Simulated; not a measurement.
## Tc of Rb (Im-3m) from its phonons

Wanted: λ, ω_log and Tc of Rb (Im-3m). The cell shown first is a relaxed one, from steps not shown here.

Program: an electronic-structure code. Level of theory: DFT LDA, scalar-relativistic, plane waves, PAW, in the first sound run; inputs show where later runs differ. Results are calculated unless marked as measured.

**1. The cell after earlier relaxation steps**

Symmetry: Im-3m, No. 229, cubic system. The conventional cell has a = 5.384 Å, b = 5.384 Å, c = 5.384 Å, α = 90.00°, β = 90.00°, γ = 90.00°. Nearest to Rb lie 8 Rb at 4.66 Å.

**2. Resistivity: LDA at its own relaxed cell**

The run that gives the couplings also evaluates McMillan's and Allen and Dynes's formulas and, where asked, the Eliashberg equations, over a range of μ*.

Input file input.yaml:

```yaml
crystal:
  lattice:
    - [-2.6918038996, 2.6918038996, 2.6918038996]
    - [2.6918038996, -2.6918038996, 2.6918038996]
    - [2.6918038996, 2.6918038996, -2.6918038996]
  atoms:
    - { symbol: Rb, position: [0.0, 0.0, 0.0] }
kpoints:
  mp_grid: { grid: [8, 8, 8] }
hamiltonian:
  xc: lda
scf:
  occupations: { method: methfessel_paxton, width: 0.2 }
output:
  eigenvalues: true
phonons:
  method: dfpt
  qmesh: [4, 4, 4]
  temperatures: { t_max: 1000, t_step: 50 }
  qpath:
    path:
      - [[0.0, 0.0, 0.0], [0.5, -0.5, 0.5], [0.0, 0.0, 0.5], [0.0, 0.0, 0.0], [0.25, 0.25, 0.25], [0.5, -0.5, 0.5]]
      - [[0.25, 0.25, 0.25], [0.0, 0.0, 0.5]]
    npoints: 10
  electrical_resistivity:
    mesh: [16, 16, 16]
    temperatures: [20.0, 50.0, 80.0, 100.0, 150.0, 200.0, 273.0, 300.0, 400.0, 500.0, 600.0, 800.0]
  superconductivity: { mesh: [16, 16, 16] }
```

Launch:

```bash
dft run input.yaml --threads 4 --pin off --max-ram 12288MiB --backend cpu --events-out ev --progress --plain --runs-dir out
```

Numbers of over 12 decimals in the logs are rounded to 6 here.

Log:

```text
Engine: dft, aarch64-unknown-linux-gnu
Pseudopotentials: kind: paw
Pseudopotential: Rb, paw, valence charge 9, recommended cutoff 420 eV (normal), Rb.paw
Functional definition: SPW92
  exchange = slater_x
  correlation = pw_c
Crystal: 1 atoms, lattice volume = 78.017 Å³
Basis set: ecut = 420 eV, 1505 PW (Γ), exchange–correlation on 64×64×64 points (8 copies of the dense FFT grid, shifted against one another)
Bands: 9, of which v1, the nominal top of the filled ones, is band 5 counted from 1 (4 counted from 0)
Symmetry: 48 space group operations
k-points: 29 of 512
Non-local potential: Rb, projectors of the file, l = 0: 3, l = 1: 2, l = 2: 2
PAW form: soft (Blöchl's): semilocal exchange-correlation on the pseudo side does not see the compensation charge
PAW frozen core: Rb, regenerated for the run's functional, and the local potential with it (the file was generated under x = pbe(κ = 0.804, μ = 0.219515), c = pbe(β = 0.066725))
PAW one-centre angular grid: Rb, 110 points (default); XC on 64 Gauss nodes
Initial density: superposition of atomic densities (neutral atoms: chi_scale 0, normalization atom), corrected by the library's trained network
Initial wavefunctions: pseudopotential atomic-orbital guess
Functional: x = slater, c = lda
SCF iter   1: F=—  HF=-3170.750793 eV  |F-HF|=—  |Δ(HF+E_count)|=         —  Δρ=2.81e-3  dr2=2.39e-3  ethr=1.77e-3  ⟨swp⟩=6.4  Hψ=2022  notcnv=0
preconditioner: auto → Kerker (q_TF=auto, 1.904 Å⁻¹)  [metal: Δε(μ)=0.073 eV  Ē_g=3.760 eV  σ=0.200 eV  W_gap=0.30  n_scr=12 (ndim 8)  ℏωp=4.2 eV  f_vac=0.000  D(μ)=1.39/eV (n_scr^D=12)]
SCF iter   2: F=—  HF=-3170.750683 eV  |F-HF|=—  |Δ(HF+E_count)|=   1.10e-4  S|Δr|=    0.00e0  Δρ=1.46e-3  dr2=6.85e-4  ethr=2.65e-5  ⟨swp⟩=2.0  Hψ=574  notcnv=0
SCF iter   3: F=—  HF=-3170.750694 eV  |F-HF|=—  |Δ(HF+E_count)|=   1.15e-5  S|Δr|=    0.00e0  Δρ=1.73e-4  dr2=2.80e-5  ethr=7.61e-6  ⟨swp⟩=2.2  Hψ=399  notcnv=0
SCF iter   4: F=—  HF=-3170.750707 eV  |F-HF|=—  |Δ(HF+E_count)|=   1.28e-5  S|Δr|=    0.00e0  Δρ=7.91e-5  dr2=4.18e-6  ethr=3.11e-7  ⟨swp⟩=2.0  Hψ=387  notcnv=0
SCF iter   5: F=—  HF=-3170.750707 eV  |F-HF|=—  |Δ(HF+E_count)|=   3.91e-7  S|Δr|=    0.00e0  Δρ=2.99e-5  dr2=9.00e-7  ethr=4.64e-8  ⟨swp⟩=1.6  Hψ=274  notcnv=0
SCF iter   6: F=—  HF=-3170.750708 eV  |F-HF|=—  |Δ(HF+E_count)|=   1.31e-6  S|Δr|=    0.00e0  Δρ=6.78e-6  dr2=7.79e-8  ethr=1.00e-8  ⟨swp⟩=2.5  Hψ=358  notcnv=0
SCF iter   7: F=—  HF=-3170.750708 eV  |F-HF|=—  |Δ(HF+E_count)|=   2.93e-8  S|Δr|=    0.00e0  Δρ=1.05e-6  dr2=9.71e-10  ethr=8.65e-10  ⟨swp⟩=2.2  Hψ=356  notcnv=0
SCF iter   8: F=—  HF=-3170.750708 eV  |F-HF|=—  |Δ(HF+E_count)|=  3.19e-10  S|Δr|=    0.00e0  Δρ=3.43e-7  dr2=1.57e-10  ethr=1.08e-11  ⟨swp⟩=2.4  Hψ=381  notcnv=0
SCF iter   9: F=-3170.750708 eV  HF=-3170.750708 eV  |F-HF|=2.27e-12  |Δ(HF+E_count)|=  3.96e-11  S|Δr|=    0.00e0  Δρ=4.54e-8  dr2=2.10e-12  ethr=1.00e-12  ⟨swp⟩=5.0  Hψ=1261  notcnv=0
SCF 1 converged in 9 iterations: F = -3170.750708 eV  dr2 = 2.10e-12
  greatest PAW one-centre occupation: 0.975 electrons in one spin orbital (limit 2), on the Rb atom at site 0 (counted from 0), in its partial waves of l = 0
NSCF: frozen V_eff on 29 k-points
NSCF: frozen V_eff on 59 k-points
DFPT response loops at q = (0, 0, 0) (fractional): preconditioner auto → Kerker (q_TF=auto, 1.904 Å⁻¹) (partly filled bands, converged f_vac=0.000); β = 1.00, the filter's whole step (`scf.mixing.beta` (0.50) is not read by the response loops under this deck's `scf.mixing.preconditioner`; to damp them name `kerker` or `kerker_dos`, under which they read `scf.mixing.beta`, and type it under 1.00, their step now; both keys bind the ground state too); Broyden in place of MSR1
NSCF: frozen V_eff on 576 k-points
DFPT response loops at q = (0, 0, 0.25) (fractional): mixed as the last ones told, above
NSCF: frozen V_eff on 300 k-points
DFPT response loops at q = (0, 0, -0.5) (fractional): mixed as the last ones told, above
NSCF: frozen V_eff on 1024 k-points
DFPT response loops at q = (0, 0.25, 0.25) (fractional): mixed as the last ones told, above
NSCF: frozen V_eff on 174 k-points
DFPT response loops at q = (0.25, 0.25, 0.25) (fractional): mixed as the last ones told, above
NSCF: frozen V_eff on 328 k-points
DFPT response loops at q = (0.25, 0.25, -0.25) (fractional): mixed as the last ones told, above
NSCF: frozen V_eff on 576 k-points
DFPT response loops at q = (0.25, -0.5, -0.5) (fractional): mixed as the last ones told, above
NSCF: frozen V_eff on 118 k-points
DFPT response loops at q = (-0.5, -0.5, -0.5) (fractional): mixed as the last ones told, above
SCF iter   1: F=—  HF=-3170.750793 eV  |F-HF|=—  |Δ(HF+E_count)|=         —  Δρ=2.81e-3  dr2=2.39e-3  ethr=1.77e-3  ⟨swp⟩=6.4  Hψ=2022  notcnv=0
SCF iter   2: F=—  HF=-3170.750683 eV  |F-HF|=—  |Δ(HF+E_count)|=   1.10e-4  S|Δr|=    0.00e0  Δρ=1.46e-3  dr2=6.85e-4  ethr=2.65e-5  ⟨swp⟩=2.0  Hψ=574  notcnv=0
SCF iter   3: F=—  HF=-3170.750694 eV  |F-HF|=—  |Δ(HF+E_count)|=   1.15e-5  S|Δr|=    0.00e0  Δρ=1.73e-4  dr2=2.80e-5  ethr=7.61e-6  ⟨swp⟩=2.2  Hψ=399  notcnv=0
SCF iter   4: F=—  HF=-3170.750707 eV  |F-HF|=—  |Δ(HF+E_count)|=   1.28e-5  S|Δr|=    0.00e0  Δρ=7.91e-5  dr2=4.18e-6  ethr=3.11e-7  ⟨swp⟩=2.0  Hψ=387  notcnv=0
SCF iter   5: F=—  HF=-3170.750707 eV  |F-HF|=—  |Δ(HF+E_count)|=   3.91e-7  S|Δr|=    0.00e0  Δρ=2.99e-5  dr2=9.00e-7  ethr=4.64e-8  ⟨swp⟩=1.6  Hψ=274  notcnv=0
SCF iter   6: F=—  HF=-3170.750708 eV  |F-HF|=—  |Δ(HF+E_count)|=   1.31e-6  S|Δr|=    0.00e0  Δρ=6.78e-6  dr2=7.79e-8  ethr=1.00e-8  ⟨swp⟩=2.5  Hψ=358  notcnv=0
SCF iter   7: F=—  HF=-3170.750708 eV  |F-HF|=—  |Δ(HF+E_count)|=   2.93e-8  S|Δr|=    0.00e0  Δρ=1.05e-6  dr2=9.71e-10  ethr=8.65e-10  ⟨swp⟩=2.2  Hψ=356  notcnv=0
SCF iter   8: F=—  HF=-3170.750708 eV  |F-HF|=—  |Δ(HF+E_count)|=  3.19e-10  S|Δr|=    0.00e0  Δρ=3.43e-7  dr2=1.57e-10  ethr=1.08e-11  ⟨swp⟩=2.4  Hψ=381  notcnv=0
SCF iter   9: F=-3170.750708 eV  HF=-3170.750708 eV  |F-HF|=0.00e0  |Δ(HF+E_count)|=  3.96e-11  S|Δr|=    0.00e0  Δρ=4.53e-8  dr2=2.11e-12  ethr=1.00e-12  ⟨swp⟩=1.7  Hψ=767  notcnv=0
SCF 2 converged in 9 iterations: F = -3170.750708 eV  dr2 = 2.11e-12
NSCF: frozen V_eff on 29 k-points
NSCF: frozen V_eff on 29 k-points
[...]
SCF converged after 9 iterations
Stability not checked: this state was not tested for a lower state beside it, because cold or Methfessel-Paxton smearing, or corrected tetrahedra, fill the levels in a way that the test cannot read (fill_not_monotonic; see scf.lower_state_search)
Free energy (F): -3170.750708 eV
Harris-Foulkes:  -3170.750708 eV  (|F-HF|=2.27e-12)
[...]
800.00      4.5737e1              no      4.5737e1      4.5737e1      4.5737e1        5.0149e1          4.0452e1
  mean free path at 20 K (of a tensor a third of its trace): 414 nm by what each carries, 302 by the Fermi surface alone
  Hall coefficient in a weak field at 20 K (a third of the trace): -4.943e-10 m³/C (as a tensor it moves by 10.3 % between the two finest meshes); by each state's relaxation time: -5.362e-10 m³/C; by a constant relaxation time: -4.610e-10 m³/C
  mean free path at 50 K (of a tensor a third of its trace): 101 nm by what each carries, 87.4 by the Fermi surface alone
  Hall coefficient in a weak field at 50 K (a third of the trace): -4.641e-10 m³/C (as a tensor it moves by 7.9 % between the two finest meshes); by each state's relaxation time: -4.852e-10 m³/C; by a constant relaxation time: -4.606e-10 m³/C
  mean free path at 80 K (of a tensor a third of its trace): 59.9 nm by what each carries, 52.6 by the Fermi surface alone
  Hall coefficient in a weak field at 80 K (a third of the trace): -4.635e-10 m³/C (as a tensor it moves by 7.9 % between the two finest meshes); by each state's relaxation time: -4.819e-10 m³/C; by a constant relaxation time: -4.609e-10 m³/C
  mean free path at 100 K (of a tensor a third of its trace): 47.3 nm by what each carries, 41.7 by the Fermi surface alone
  Hall coefficient in a weak field at 100 K (a third of the trace): -4.637e-10 m³/C (as a tensor it moves by 7.9 % between the two finest meshes); by each state's relaxation time: -4.816e-10 m³/C; by a constant relaxation time: -4.612e-10 m³/C
  mean free path at 150 K (of a tensor a third of its trace): 31.2 nm by what each carries, 27.5 by the Fermi surface alone
  Hall coefficient in a weak field at 150 K (a third of the trace): -4.642e-10 m³/C (as a tensor it moves by 8.0 % between the two finest meshes); by each state's relaxation time: -4.818e-10 m³/C; by a constant relaxation time: -4.617e-10 m³/C
  mean free path at 200 K (of a tensor a third of its trace): 23.3 nm by what each carries, 20.6 by the Fermi surface alone
  Hall coefficient in a weak field at 200 K (a third of the trace): -4.645e-10 m³/C (as a tensor it moves by 8.0 % between the two finest meshes); by each state's relaxation time: -4.821e-10 m³/C; by a constant relaxation time: -4.618e-10 m³/C
  mean free path at 273 K (of a tensor a third of its trace): 17.0 nm by what each carries, 15.0 by the Fermi surface alone
  Hall coefficient in a weak field at 273 K (a third of the trace): -4.649e-10 m³/C (as a tensor it moves by 8.0 % between the two finest meshes); by each state's relaxation time: -4.826e-10 m³/C; by a constant relaxation time: -4.617e-10 m³/C
  mean free path at 300 K (of a tensor a third of its trace): 15.4 nm by what each carries, 13.7 by the Fermi surface alone
  Hall coefficient in a weak field at 300 K (a third of the trace): -4.650e-10 m³/C (as a tensor it moves by 8.0 % between the two finest meshes); by each state's relaxation time: -4.828e-10 m³/C; by a constant relaxation time: -4.617e-10 m³/C
  mean free path at 400 K (of a tensor a third of its trace): 11.5 nm by what each carries, 10.2 by the Fermi surface alone
  Hall coefficient in a weak field at 400 K (a third of the trace): -4.654e-10 m³/C (as a tensor it moves by 7.8 % between the two finest meshes); by each state's relaxation time: -4.836e-10 m³/C; by a constant relaxation time: -4.612e-10 m³/C
  mean free path at 500 K (of a tensor a third of its trace): 9.23 nm by what each carries, 8.17 by the Fermi surface alone
  Hall coefficient in a weak field at 500 K (a third of the trace): -4.657e-10 m³/C (as a tensor it moves by 7.7 % between the two finest meshes); by each state's relaxation time: -4.843e-10 m³/C; by a constant relaxation time: -4.604e-10 m³/C
  mean free path at 600 K (of a tensor a third of its trace): 7.69 nm by what each carries, 6.81 by the Fermi surface alone
  Hall coefficient in a weak field at 600 K (a third of the trace): -4.656e-10 m³/C (as a tensor it moves by 7.5 % between the two finest meshes); by each state's relaxation time: -4.848e-10 m³/C; by a constant relaxation time: -4.593e-10 m³/C
  mean free path at 800 K (of a tensor a third of its trace): 5.79 nm by what each carries, 5.11 by the Fermi surface alone
  Hall coefficient in a weak field at 800 K (a third of the trace): -4.638e-10 m³/C (as a tensor it moves by 7.1 % between the two finest meshes); by each state's relaxation time: -4.846e-10 m³/C; by a constant relaxation time: -4.567e-10 m³/C
  the resistivity times a path that all electrons share, by the Fermi surface of the deck's mesh alone (a third of the trace): 2.338e-15 Ω·m²
  not converged in the mesh (λ; λ_tr; the resistivity at 20 K by 7.38 %; the resistivity at 50 K by 6.13 %; the resistivity at 80 K by 5.97 %; the resistivity at 100 K by 5.91 %; the resistivity at 150 K by 5.82 %; the resistivity at 200 K by 5.78 %; the resistivity at 273 K by 5.79 %; the resistivity at 300 K by 5.80 %; the resistivity at 400 K by 5.94 %; the resistivity at 500 K by 6.08 %; the resistivity at 600 K  [...]
  vibrations of 64 cells: unjudged by the run; compare a larger repeat
  the changes of the potential over all sites missed a rigid shift's by 0.00 % (the site terms' by 0.08 %)
  at the force constants' own smearing the fine mesh and the k-points of their solves give squared frequencies that differ by 24.2 % of the larger at the most, at (0, 0, 0.25)
--- Superconductivity: potentials and phonons of a 4×4×4 supercell ---
           mesh         λ    ħω_log (meV)  μ* declared at (meV)
       16×16×16    0.1951           2.743                3.740
          8×8×8    0.2046           2.679                3.748
          4×4×4    0.3135           2.091                3.390
  λ by the species' shares of the modes' patterns: Rb 0.1951
  with the Fermi level up to 6.6 meV (the hardest mode) off, states and modes as they are: density of states 0.4383 to 0.4451 /eV of one spin and cell, λ 0.1937 to 0.1968
  transition temperature on the deck's mesh (K), isotropic and anisotropic, restricted to the Fermi surface (FSR) and over the full bandwidth (FBW), and the last with the density of states resolved in a narrower window:
        μ*   McMillan   Allen–Dynes      iso. FSR      iso. FBW    aniso. FSR    aniso. FBW  narrow window
      0.08      0.000         0.000    none_found    none_found    none_found    none_found     none_found
      0.10      0.000         0.000    none_found    none_found    none_found    none_found     none_found
      0.12      0.000         0.000    none_found    none_found    none_found    none_found     none_found
      0.13      0.000         0.000    none_found    none_found    none_found    none_found     none_found
      0.14      0.000         0.000    none_found    none_found    none_found    none_found     none_found
      0.16      0.000         0.000    none_found    none_found    none_found    none_found     none_found
      0.20          -             -    none_found    none_found    none_found    none_found     none_found
  none_found: no transition down to 0.1 K
  isotope coefficients −∂ln Tc/∂ln M under μ* = 0.13, the force constants as they are, of the isotropic transitions restricted to the Fermi surface and over the full bandwidth: Rb - and -
  not converged in the mesh (λ): between neighbouring meshes, the two finest first, λ moves by 4.85 % and 53.21 % and the anisotropic transition temperature over the full bandwidth at μ* = 0.13 by nothing (neither mesh has one) and nothing (neither mesh has one); converged means that the two finest part by at most 2.00 % and 5.00 %
  vibrations of 64 cells: unjudged by the run; compare a larger repeat
  the changes of the potential over all sites missed a rigid shift's by 0.00 % (the site terms' by 0.08 %)
  at the force constants' own smearing the fine mesh and the k-points of their solves give squared frequencies that differ by 24.2 % of the larger at the most, at (0, 0, 0.25)
[key lines of the parts left out:]
Fermi energy:    2.417321 eV
```

The job ended after 3.6 min (4 threads of Arm Neoverse V1, shared host; peak memory 6.4 GiB; 14 min of CPU time).

The column dr2 measures how far the density is from self-consistency, as an energy; F and HF (Harris–Foulkes) agree once it is small.

Numbers from this step:

```
volume per atom                                                                : 78.02 Å³
metallic on mesh                                                               : yes
gap on the k-mesh                                                              : 0 eV
zero point energy                                                              : 0.006142 eV/cell
share of imaginary modes in the plain interpolation between solved wavevectors : 0
highest frequency, solved or plainly interpolated                              : 52.9 cm⁻¹
Debye temperature (second moment)                                              : 66 K
resistivity at 300 K                                                           : 17.12 μΩ cm
coupling constant λ                                                            : 0.1951
density of states at the Fermi level                                           : 0.4415 states/eV a spin and cell
log mean phonon energy ħω_log                                                  : 2.743 meV
transport coupling constant λ_tr                                               : 0.2331, 0.2331, 0.2331 (xx, yy, zz)
Drude plasma energy                                                            : 3.881, 3.881, 3.881 eV (xx, yy, zz)
resistivity times mean free path                                               : 23.38, 23.38, 23.38 × 10⁻¹⁶ Ω m² (xx, yy, zz)
second-moment phonon energy ħω₂                                                : 3.74 meV
coupling λ by branch                                                           : 0.0979, 0.0355, 0.0618 (branches by rank of frequency)
```

An empty cell: under 1 mK by a formula, or no transition down to the floor of the Eliashberg search. Transition temperatures:

| μ* | McMillan Tc (K) | Allen–Dynes Tc (K) |
| --- | --- | --- |
| 0.08 | - | - |
| 0.1 | - | - |
| 0.12 | - | - |
| 0.13 | - | - |
| 0.14 | - | - |
| 0.16 | - | - |
| 0.2 | - | - |

[end of part 1 of 2]

[Logs are printed without paths, hosts, clocks, repeated set-up lines and the standing remarks that a program may print on its own settings, such as how far it seeks lower states.]

[Hosts, paths, dates, database ids (printed as entryN), source tags and the programs' standing remarks are cut or masked in the printed files.]
